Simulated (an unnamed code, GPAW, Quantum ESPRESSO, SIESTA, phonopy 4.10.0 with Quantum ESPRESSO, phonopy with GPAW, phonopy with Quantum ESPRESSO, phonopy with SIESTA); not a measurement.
# BaPbSe3 (Pm-3m): modes at Γ in several programs

Aim: the zone-centre modes of BaPbSe3 (Pm-3m) from the forces on displaced atoms, in more than one program.

Program: Quantum ESPRESSO 7.5. Level of theory: DFT LDA, scalar-relativistic, plane waves, JTH PAW pseudopotentials (first level). Results are calculated unless marked as measured.

The structure was built from a prototype and need not be the compound's stable phase.

## 1. The structure

Symmetry: Pm-3m, No. 221, cubic system. The conventional cell has a = 5.400 Å, b = 5.400 Å, c = 5.400 Å, α = 90.00°, β = 90.00°, γ = 90.00°. Nearest to Ba lie 12 Se at 3.82 Å. Pb has 6 Se at 2.70 Å nearest. Se has 2 Pb at 2.70 Å and 4 Ba at 3.82 Å nearest. Farther neighbours and most contacts between anions are not listed.

## 2. A first look

A cheap run with smearing and empty bands tells whether the crystal has a gap, which sets the smearing width and the k meshes later on.

This step: DFT LDA, scalar-relativistic, plane waves, PAW; PAW set soft_1 (unnamed code).

Contents of input.yaml:

```yaml
crystal:
  lattice:
    - [5.3998, 0.0, 0.0]
    - [0.0, 5.3998, 0.0]
    - [0.0, 0.0, 5.3998]
  atoms:
    - { symbol: Ba, position: [0.0, 0.0, 0.0] }
    - { symbol: Pb, position: [0.5, 0.5, 0.5] }
    - { symbol: Se, position: [0.5, 0.5, 0.0] }
    - { symbol: Se, position: [0.5, 0.0, 0.5] }
    - { symbol: Se, position: [0.0, 0.5, 0.5] }
kpoints:
  mp_grid: { grid: [4, 4, 4] }
hamiltonian:
  xc: lda
  pseudopotentials: { kind: paw, paw: { folder: soft_1 }, xc_functional: pbe }
scf:
  occupations: { method: gaussian, width: 0.1 }
output:
  forces: true
  stress: true
  eigenvalues: true
```

Run with:

```console
$ dft run input.yaml --threads 4 --pin off --max-ram 9216MiB --backend cpu --events-out ev --progress --plain --runs-dir out
```

Numbers of over 12 decimals in the logs are rounded to 6 here.

What it wrote:

```text
Engine: dft, aarch64-unknown-linux-gnu
Pseudopotentials: kind: paw
Pseudopotential: Ba, paw, valence charge 10, recommended cutoff 420 eV (normal), soft_1/Ba.paw
Pseudopotential: Pb, paw, valence charge 14, recommended cutoff 420 eV (normal), soft_1/Pb.paw
Pseudopotential: Se, paw, valence charge 16, recommended cutoff 420 eV (normal), soft_1/Se.paw
Functional definition: SPW92
  exchange = slater_x
  correlation = pw_c
Crystal: 5 atoms, lattice volume = 157.447 Å³
Basis set: ecut = 420 eV, 3071 PW (Γ)
Bands: 44, of which v1, the nominal top of the filled ones, is band 36 counted from 1 (35 counted from 0)
Symmetry: 48 space group operations
Space group: Pm-3m (ITA 221), of the structure as read, at distance tolerance 5.4e-5 Å
k-points: 10 of 64
Non-local potential: Ba, projectors of the file, l = 0: 3, l = 1: 2, l = 2: 2, l = 3: 2
Non-local potential: Pb, projectors of the file, l = 0: 2, l = 1: 2, l = 2: 2, l = 3: 1
[...]
--- Forces (eV/Å), atoms counted from 1 ---
  atom   1  Ba    -0.00000000     0.00000000     0.00000000
  atom   2  Pb     0.00000000    -0.00000000    -0.00000000
  atom   3  Se    -0.00000000    -0.00000000    -0.00000000
  atom   4  Se    -0.00000000    -0.00000000     0.00000000
  atom   5  Se    -0.00000000     0.00000000    -0.00000000
  max |Σ_I F_I| component: 2.52e-29 eV/Å
--- Stress (GPa, compression-positive) ---
       -1.048045       0.000000       0.000000
        0.000000      -1.048045       0.000000
        0.000000       0.000000      -1.048045
  P = ⅓ Tr σ = -1.0480 GPa (-10.480 kbar)
--- Band table (eV; the first three rows and the last of 10) ---
  k-point 0: bands = [... 32 lower, 6.1005, 6.1005, 6.4124, 6.4124, 6.4124, 9.4765, 9.5388, 9.5388, ... 4 higher]
  k-point 1: bands = [... 32 lower, 5.8914, 5.8914, 6.2365, 6.2365, 6.3610, 10.0235, 10.3585, 10.4147, ... 4 higher]
  k-point 2: bands = [... 32 lower, 5.7045, 5.7045, 6.0708, 6.0708, 7.9273, 10.0920, 10.5801, 11.2826, ... 4 higher]
  k-point 9: bands = [... 32 lower, 6.6658, 7.2053, 7.2053, 7.2053, 9.2950, 9.2950, 9.2950, 10.1731, ... 4 higher]
[key lines of the parts left out:]
SCF converged after 8 iterations
Free energy (F): -33537.081572 eV
Fermi energy:    6.701710 eV
```

Run time: 1.8 s. Hardware: 4 threads of Arm Neoverse V1, shared host; peak memory 0.49 GiB; 6.5 s of CPU time.

Numbers from this step:

```yaml
pressure: -1.048 GPa
volume_per_atom: 31.49 Å³
gap_on_the_k_mesh: 0 eV
```

No gap opens on this mesh, so smearing is kept; the start stands at -1.0 GPa.

## 3. The level's own cell, Quantum ESPRESSO LDA

A level has its own equilibrium cell, which is sought here; levels that aren't relaxed below take the first one's cell. Plane waves with JTH PAW potentials: the basis doesn't move with the atoms and converges with the cutoff.

This step: DFT LDA, scalar-relativistic, plane waves, JTH PAW pseudopotentials (Quantum ESPRESSO 7.5).

Contents of relax.py:

```python
import os
import numpy as np
from ase.io import read, write
from ase.calculators.espresso import Espresso, EspressoProfile
from ase.constraints import FixSymmetry
from ase.optimize import BFGS
from ase.filters import FrechetCellFilter

def calculator(label):
    return Espresso(profile=EspressoProfile(command='mpirun -n 4 pw.x -nk 4', pseudo_dir=os.path.abspath('pseudo')), directory=label,
                    pseudopotentials={'Ba': 'Ba.upf', 'Pb': 'Pb.upf', 'Se': 'Se.upf'}, kpts=(8, 8, 8),
                    input_data=dict(ecutwfc=54.0, ecutrho=270.0, occupations='smearing', smearing='fd', degauss=0.00735, conv_thr=1e-10,
                                    mixing_beta=0.7, electron_maxstep=200, tprnfor=True, tstress=True, disk_io='none'))

atoms = read('POSCAR')
atoms.set_constraint(FixSymmetry(atoms, symprec=1e-3))
atoms.calc = calculator('relax')
opt = BFGS(FrechetCellFilter(atoms), trajectory='relax.traj')
if not opt.run(fmax=0.002, steps=80):
    raise RuntimeError('relaxation not converged')
print('cell', atoms.cell.cellpar().round(4), 'volume per atom', round(atoms.get_volume() / len(atoms), 4))
```

Contents of POSCAR:

```
Ba Pb Se
 1.0000000000000000
     5.3997999999999999    0.0000000000000000    0.0000000000000000
     0.0000000000000000    5.3997999999999999    0.0000000000000000
     0.0000000000000000    0.0000000000000000    5.3997999999999999
 Ba  Pb  Se 
   1   1   3
Direct
  0.0000000000000000  0.0000000000000000  0.0000000000000000
  0.5000000000000000  0.5000000000000000  0.5000000000000000
  0.5000000000000000  0.5000000000000000  0.0000000000000000
  0.5000000000000000  0.0000000000000000  0.5000000000000000
  0.0000000000000000  0.5000000000000000  0.5000000000000000
```

Run with:

```console
$ python relax.py
```

What it wrote:

```text
[clock times left out]
Step          Energy          fmax
BFGS:    0   -24772.754570        0.255439
BFGS:    1   -24772.757048        0.236994
BFGS:    2   -24772.770553        0.012061
BFGS:    3   -24772.770710        0.000590
cell [ 5.3479  5.3479  5.3479 90.     90.     90.    ] volume per atom 30.5905
```

Step by step:

```csv
step,energy less that of the first step (eV),volume (Å³)
1,0.0000,157.45
2,-0.0025,157.10
3,-0.0160,152.74
4,-0.0161,152.95
```

```csv
"conventional cell, symmetrised",before,after,change
a (Å),5.400,5.348,-1.0 %
b (Å),5.400,5.348,-1.0 %
c (Å),5.400,5.348,-1.0 %
volume (Å³/atom),31.49,30.59,-2.9 %
```

The relaxed structure:

```xyz
5
Lattice="5.3479 0.0000 0.0000 0.0000 5.3479 0.0000 0.0000 0.0000 5.3479" Properties=species:S:1:pos:R:3 pbc="T T T"
Ba    0.0000    0.0000    0.0000
Pb    2.6740    2.6740    2.6740
Se    2.6740    2.6740    0.0000
Se    2.6740    0.0000    2.6740
Se    0.0000    2.6740    2.6740
```

Numbers from this step:

- volume per atom: 30.59 Å³

The cutoff is raised for this step, since the stress converges more slowly than the forces and a low one would shrink the cell.

## 4. Forces on displaced atoms, Quantum ESPRESSO LDA (own cell)

At the zone centre all cells move alike, so single atoms of the unit cell are moved, by 0.02 Å along the few directions that symmetry leaves unlike.

Contents of forces.py:

```python
import os
import numpy as np
from ase.io import read, write
from ase.calculators.espresso import Espresso, EspressoProfile
from glob import glob

def calculator(label):
    return Espresso(profile=EspressoProfile(command='mpirun -n 4 pw.x -nk 4', pseudo_dir=os.path.abspath('pseudo')), directory=label,
                    pseudopotentials={'Ba': 'Ba.upf', 'Pb': 'Pb.upf', 'Se': 'Se.upf'}, kpts=(8, 8, 8),
                    input_data=dict(ecutwfc=40.0, ecutrho=200.0, occupations='smearing', smearing='fd', degauss=0.00735, conv_thr=1e-10,
                                    mixing_beta=0.7, electron_maxstep=200, tprnfor=True, tstress=False, disk_io='none'))

forces = []
for name in sorted(glob('POSCAR-*')):
    atoms = read(name, format='vasp')
    atoms.calc = calculator(name.replace('POSCAR', 'disp'))
    forces.append(atoms.get_forces())
    print(name, 'energy', round(atoms.get_potential_energy(), 6), 'eV  largest force', round(float(abs(forces[-1]).max()), 5), 'eV/A', flush=True)
np.save('forces.npy', np.array(forces))
```

Contents of POSCAR:

```
Ba Pb Se
 1.0000000000000000
     5.3479264999999998    0.0000000000000000    0.0000000000000000
     0.0000000000000000    5.3479264999999998    0.0000000000000000
     0.0000000000000000    0.0000000000000000    5.3479264999999998
 Ba  Pb  Se 
   1   1   3
Direct
  0.0000000000000000  0.0000000000000000  0.0000000000000000
  0.5000000000000000  0.5000000000000000  0.5000000000000000
  0.5000000000000000  0.5000000000000000  0.0000000000000000
  0.5000000000000000  0.0000000000000000  0.5000000000000000
  0.0000000000000000  0.5000000000000000  0.5000000000000000
```

Contents of displace.py:

```python
import phonopy
from phonopy.interface.calculator import read_crystal_structure, write_supercells_with_displacements

cell, info = read_crystal_structure('POSCAR', interface_mode='vasp')
ph = phonopy.Phonopy(cell, supercell_matrix=[1, 1, 1], primitive_matrix='P')
ph.generate_displacements(distance=0.02)
write_supercells_with_displacements('vasp', ph.supercell, ph.supercells_with_displacements)
ph.save('phonopy_disp.yaml')
print(len(ph.supercells_with_displacements), 'displaced supercells of', len(ph.supercell), 'atoms')
```

Run with:

```console
$ python displace.py
$ python forces.py
```

What it wrote:

```text
POSCAR-001 energy -24772.748586 eV  largest force 0.00623 eV/A
POSCAR-002 energy -24772.747342 eV  largest force 0.16324 eV/A
POSCAR-003 energy -24772.74758 eV  largest force 0.14514 eV/A
```

The largest force components lie between 0.0062 and 0.16 eV/Å. The forces are taken at 40 Ry, well under the cutoff of the relaxation, so they carry a larger basis error.

## 5. From forces to phonons, Quantum ESPRESSO LDA (own cell)

Forces over shifts give the constants, symmetry fills in the rest, and the drift of the forces is removed so that the acoustic modes vanish at Γ.

Contents of phonons.py:

```python
import numpy as np
import phonopy

ph = phonopy.load('phonopy_disp.yaml', produce_fc=False, is_nac=False)
f = np.load('forces.npy')
ph.forces = f - f.mean(axis=1, keepdims=True)
ph.produce_force_constants()
ph.symmetrize_force_constants()
ph.run_qpoints([[0, 0, 0]])
print('THz', np.round(ph.qpoints.frequencies[0], 3))
ph.set_irreps([0, 0, 0], degeneracy_tolerance=0.05)
ph.show_irreps()
```

Run with:

```console
$ python phonons.py
```

What it wrote:

```text
THz [-1.785 -1.785 -1.785 -1.426 -1.426 -1.426 -0.    -0.    -0.     0.362
  0.362  0.362  6.323  6.323  6.323]

-------------------------------
  Irreducible representations
-------------------------------
q-point: [0. 0. 0.]
Point group: m-3m
Point group at q-point: m-3m

Original rotation matrices:

     1         2         3         4         5         6
 --------  --------  --------  --------  --------  --------
  1  0  0  -1  0  0   0 -1  0   0  1  0  -1  0  0   1  0  0
  0  1  0   0 -1  0   1  0  0  -1  0  0   0 -1  0   0  1  0
  0  0  1   0  0 -1   0  0  1   0  0 -1   0  0  1   0  0 -1

     7         8         9        10        11        12
 --------  --------  --------  --------  --------  --------
  0  1  0   0 -1  0   1  0  0  -1  0  0   0 -1  0   0  1  0
 -1  0  0   1  0  0   0 -1  0   0  1  0  -1  0  0   1  0  0
  0  0  1   0  0 -1   0  0 -1   0  0  1   0  0 -1   0  0  1

    13        14        15        16        17        18
 --------  --------  --------  --------  --------  --------
 -1  0  0   1  0  0   0  1  0   0 -1  0   0  0  1   0  0 -1
  0  1  0   0 -1  0   1  0  0  -1  0  0   1  0  0  -1  0  0
  0  0 -1   0  0  1   0  0 -1   0  0  1   0  1  0   0 -1  0

    19        20        21        22        23        24
 --------  --------  --------  --------  --------  --------
  0  0  1   0  0 -1   0  0  1   0  0 -1   0  0  1   0  0 -1
  0 -1  0   0  1  0  -1  0  0   1  0  0   0  1  0   0 -1  0
  1  0  0  -1  0  0   0 -1  0   0  1  0  -1  0  0   1  0  0

    25        26        27        28        29        30
 --------  --------  --------  --------  --------  --------
  0  0 -1   0  0  1   0  0 -1   0  0  1   0  0 -1   0  0  1
  1  0  0  -1  0  0   0 -1  0   0  1  0  -1  0  0   1  0  0
  0 -1  0   0  1  0  -1  0  0   1  0  0   0  1  0   0 -1  0

    31        32        33        34        35        36
 --------  --------  --------  --------  --------  --------
  0  0 -1   0  0  1   0  1  0   0 -1  0   1  0  0  -1  0  0
[...]
37        38        39        40        41        42
 --------  --------  --------  --------  --------  --------
[...]
43        44        45        46        47        48
 --------  --------  --------  --------  --------  --------
[...]
Transformation matrix:

 1.000  0.000  0.000
 0.000  1.000  0.000
 0.000  0.000  1.000

Rotation matrices after transformation matrix:

     E         i        C4        S4       C4^2       sgh
 --------  --------  --------  --------  --------  --------
[...]
C4        S4       C4^2       sgh       C2        sgd
 --------  --------  --------  --------  --------  --------
[...]
C4^2       sgh       C2        sgd       C3        S6
 --------  --------  --------  --------  --------  --------
[...]
C2        sgd       C3        S6        C4        S4
 --------  --------  --------  --------  --------  --------
[...]
C3        S6        C2        sgd       C3        S6
 --------  --------  --------  --------  --------  --------
[...]
C4        S4        C3        S6        C4        S4
 --------  --------  --------  --------  --------  --------
[...]
0  1  0   0 -1  0   0  0  1   0  0 -1   0  0  1   0  0 -1
  1  0  0  -1  0  0   1  0  0  -1  0  0   0 -1  0   0  1  0

    C3        S6        C2        sgd       C3        S6
 --------  --------  --------  --------  --------  --------
  0 -1  0   0  1  0  -1  0  0   1  0  0   0 -1  0   0  1  0
  0  0  1   0  0 -1   0  0  1   0  0 -1   0  0 -1   0  0  1
 -1  0  0   1  0  0   0  1  0   0 -1  0   1  0  0  -1  0  0

    C2        sgd       C3        S6        C4        S4
 --------  --------  --------  --------  --------  --------
 -1  0  0   1  0  0   0  1  0   0 -1  0   1  0  0  -1  0  0
  0  0 -1   0  0  1   0  0 -1   0  0  1   0  0 -1   0  0  1
  0 -1  0   0  1  0  -1  0  0   1  0  0   0  1  0   0 -1  0

Character table:

  1 (  -1.785): T1u
    ( 3,   0.0) ( 3, 180.0) ( 1,   0.0) ( 1, 180.0) ( 1, 180.0) ( 1,   0.0)
    ( 1,   0.0) ( 1, 180.0) ( 1, 180.0) ( 1,   0.0) ( 1, 180.0) ( 1,   0.0)
    ( 1, 180.0) ( 1,   0.0) ( 1, 180.0) ( 1,   0.0) ( 0,   0.0) ( 0,   0.0)
    ( 1, 180.0) ( 1,   0.0) ( 0,   0.0) ( 0,   0.0) ( 1,   0.0) ( 1, 180.0)
    ( 0,   0.0) ( 0,   0.0) ( 1, 180.0) ( 1,   0.0) ( 0,   0.0) ( 0,   0.0)
    ( 1,   0.0) ( 1, 180.0) ( 0,   0.0) ( 0,   0.0) ( 1,   0.0) ( 1, 180.0)
    ( 0,   0.0) ( 0,   0.0) ( 1, 180.0) ( 1,   0.0) ( 0,   0.0) ( 0,   0.0)
    ( 1, 180.0) ( 1,   0.0) ( 0,   0.0) ( 0,   0.0) ( 1,   0.0) ( 1, 180.0)

  4 (  -1.426): T2u
    ( 3,   0.0) ( 3, 180.0) ( 1, 180.0) ( 1,   0.0) ( 1, 180.0) ( 1,   0.0)
    ( 1, 180.0) ( 1,   0.0) ( 1, 180.0) ( 1,   0.0) ( 1,   0.0) ( 1, 180.0)
    ( 1, 180.0) ( 1,   0.0) ( 1,   0.0) ( 1, 180.0) ( 0,   0.0) ( 0,   0.0)
    ( 1,   0.0) ( 1, 180.0) ( 0,   0.0) ( 0,   0.0) ( 1, 180.0) ( 1,   0.0)
    ( 0,   0.0) ( 0,   0.0) ( 1,   0.0) ( 1, 180.0) ( 0,   0.0) ( 0,   0.0)
    ( 1, 180.0) ( 1,   0.0) ( 0,   0.0) ( 0,   0.0) ( 1, 180.0) ( 1,   0.0)
    ( 0,   0.0) ( 0,   0.0) ( 1,   0.0) ( 1, 180.0) ( 0,   0.0) ( 0,   0.0)
    ( 1,   0.0) ( 1, 180.0) ( 0,   0.0) ( 0,   0.0) ( 1, 180.0) ( 1,   0.0)

  7 (  -0.000): T1u
[...]
10 (   0.362): T1u
[...]
13 (   6.323): T1u
    ( 3,   0.0) ( 3, 180.0) ( 1,   0.0) ( 1, 180.0) ( 1, 180.0) ( 1,   0.0)
    ( 1,   0.0) ( 1, 180.0) ( 1, 180.0) ( 1,   0.0) ( 1, 180.0) ( 1,   0.0)
    ( 1, 180.0) ( 1,   0.0) ( 1, 180.0) ( 1,   0.0) ( 0,   0.0) ( 0,   0.0)
    ( 1, 180.0) ( 1,   0.0) ( 0,   0.0) ( 0,   0.0) ( 1,   0.0) ( 1, 180.0)
    ( 0,   0.0) ( 0,   0.0) ( 1, 180.0) ( 1,   0.0) ( 0,   0.0) ( 0,   0.0)
    ( 1,   0.0) ( 1, 180.0) ( 0,   0.0) ( 0,   0.0) ( 1,   0.0) ( 1, 180.0)
    ( 0,   0.0) ( 0,   0.0) ( 1, 180.0) ( 1,   0.0) ( 0,   0.0) ( 0,   0.0)
    ( 1, 180.0) ( 1,   0.0) ( 0,   0.0) ( 0,   0.0) ( 1,   0.0) ( 1, 180.0)
```

Numbers from this step:

```yaml
highest_optical_zone_centre_mode_no_lo_to_term: 210.9 cm⁻¹
lowest_optical_zone_centre_mode: -59.55 cm⁻¹
```

No LO-TO term; unit eigenvectors of the mass-weighted matrix. Modes at Γ, with each element's share of the kinetic energy (negative means imaginary):

```csv
mode,frequency (cm⁻¹),symmetry,Ba %,Pb %,Se %
1,-59.5,T1u,13,15,71
2,-59.5,T1u,13,15,71
3,-59.5,T1u,13,15,71
4,-47.6,T2u,0,0,100
5,-47.6,T2u,0,0,100
6,-47.6,T2u,0,0,100
7,0.0,T1u,24,36,41
8,0.0,T1u,24,36,41
9,0.0,T1u,24,36,41
10,12.1,T1u,63,30,7
11,12.1,T1u,63,30,7
12,12.1,T1u,63,30,7
13,210.9,T1u,0,19,81
14,210.9,T1u,0,19,81
15,210.9,T1u,0,19,81
```

Displacements in mode 3 (-59.5 cm⁻¹), the largest set to 1:
```
Ba1  0.00 -0.46  0.10
Pb2  0.00 -0.41  0.08
Se3  0.00  1.00  0.03
Se4  0.00 -0.13 -0.21
Se5  0.00  1.00 -0.21
```

Displacements in mode 12 (12.1 cm⁻¹), the largest set to 1:
```
Ba1  0.03  1.00  0.23
Pb2 -0.01 -0.56 -0.13
Se3  0.00  0.08 -0.10
Se4  0.00 -0.42  0.02
Se5 -0.01  0.08  0.02
```

The lowest optical mode at Γ is imaginary, 60i cm⁻¹.

## 6. The level's own cell, GPAW LDA

A level has its own equilibrium cell, which is sought here; levels that aren't relaxed below take the first one's cell. Plane waves don't move with the atoms and converge with the cutoff; the PAW setups add fixed atomic parts.

This step: DFT LDA, scalar-relativistic, plane waves, GPAW PAW setups (GPAW 26.7.0).

Contents of relax.py:

```python
import os
import numpy as np
from ase.io import read, write
from gpaw import GPAW, PW, FermiDirac
from ase.constraints import FixSymmetry
from ase.optimize import BFGS
from ase.filters import FrechetCellFilter

def calculator(label):
    return GPAW(mode=PW(650), xc='LDA', kpts={'size': (8, 8, 8), 'gamma': True}, occupations=FermiDirac(0.1),
                convergence={'forces': 1e-4, 'density': 1e-7}, maxiter=200, txt=label + '.txt')

atoms = read('POSCAR')
atoms.set_constraint(FixSymmetry(atoms, symprec=1e-3))
atoms.calc = calculator('relax')
opt = BFGS(FrechetCellFilter(atoms), trajectory='relax.traj')
if not opt.run(fmax=0.002, steps=80):
    raise RuntimeError('relaxation not converged')
print('cell', atoms.cell.cellpar().round(4), 'volume per atom', round(atoms.get_volume() / len(atoms), 4))
```

POSCAR is that of step 4.

Run with:

```console
$ mpirun -n 4 gpaw python relax.py
```

What it wrote:

```text
[clock times left out]
Step          Energy          fmax
BFGS:    0      -22.716179        0.031277
BFGS:    1      -22.716217        0.028832
BFGS:    2      -22.716432        0.000137
cell [ 5.3418  5.3418  5.3418 90.     90.     90.    ] volume per atom 30.4857
cell [ 5.3418  5.3418  5.3418 90.     90.     90.    ] volume per atom 30.4857
cell [ 5.3418  5.3418  5.3418 90.     90.     90.    ] volume per atom 30.4857
cell [ 5.3418  5.3418  5.3418 90.     90.     90.    ] volume per atom 30.4857
```

The steps of the relaxation:

```csv
step,energy less that of the first step (eV),volume (Å³)
1,0.0000,152.95
2,0.0000,152.91
3,-0.0003,152.43
```

```csv
"conventional cell, symmetrised",before,after,change
a (Å),5.348,5.342,-0.1 %
b (Å),5.348,5.342,-0.1 %
c (Å),5.348,5.342,-0.1 %
volume (Å³/atom),30.59,30.49,-0.3 %
```

The relaxed structure:

```
Ba Pb Se
1.0
     5.34182    0.00000    0.00000
     0.00000    5.34182    0.00000
     0.00000    0.00000    5.34182
Ba Pb Se
1 1 3
Direct
  0.00000 0.00000 0.00000
  0.50000 0.50000 0.50000
  0.50000 0.50000 0.00000
  0.50000 0.00000 0.50000
  0.00000 0.50000 0.50000
```

Numbers from this step:

```
volume per atom : 30.49 Å³
```

Its volume is 0.3 % below that of the first level. The cutoff is raised for this step, since the stress converges more slowly than the forces and a low one would shrink the cell.

(Continued in part 2 of 3.)

[Host names and launcher messages were left out of these logs when they were recorded.]

[Logs are printed without paths, hosts, clocks, repeated set-up lines and the standing remarks that a program may print on its own settings, such as how far it seeks lower states.]

[Hosts, paths, dates, database ids (printed as entryN), source tags and the programs' standing remarks are cut or masked in the printed files.]
